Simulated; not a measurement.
Records of electronic-structure calculations.

### Al(100) + 3 layers Pt(100) / 5.0 Å vacuum / Al(100) under bias

The cell holds 27 atoms: 24 Al and 3 Pt. Its edges and angles: a = 2.862 Å, b = 2.862 Å, c = 69.141 Å, α = 90.0°, β = 90.0°, γ = 90.0°. It derives from Al and Pt. Regions: left lead, 15 atoms (12 Al and 3 Pt); right lead, 12 atoms (12 Al). Vacuum lies along c.

```
method                    : plane-wave DFT, PBE, PAW files; density and current solved under bias between two reservoirs (Landauer), atoms on ideal sites (and 1 further level or step)
program                   : unnamed code
settings of one run       : cutoff 420 eV, 7×7×1 k-mesh, Fermi-Dirac occupations, smearing width 0.1 eV, lead face Al(100), overlayer Pt(100), overlayer layers 3, gap 5 A, plane to plane
cost                      : 1 run, 5.1 min in all on 4 threads of Intel Xeon Platinum 8488C (Sapphire Rapids), shared host (the runs of this entry)
notes                     : The program’s warnings: xc potential rough in thin density. Spin-orbit coupling is left out, which matters for Pt.
conductance at 0 V        : 2.5e13 S/m²
current density at -1 V   : -2.13e13 A/m²
current density at -0.5 V : -1.66e13 A/m²
current density at 0.5 V  : 1.66e13 A/m²
current density at 1 V    : 4.49e13 A/m²
voltage drop at 1 V       : 0.954 V
```

The junction passes 4.5e13 A/m² at 1 V and has a conductance of 2.5e13 S/m² at 0 V. With 0.026 G0 per surface cell the junction is in the tunnelling regime.

[Logs are printed without paths, hosts, clocks, repeated set-up lines and the standing remarks that a program may print on its own settings, such as how far it seeks lower states.]

[Hosts, paths, dates, database ids (printed as entryN), source tags and the programs' standing remarks are cut or masked in the printed files.]
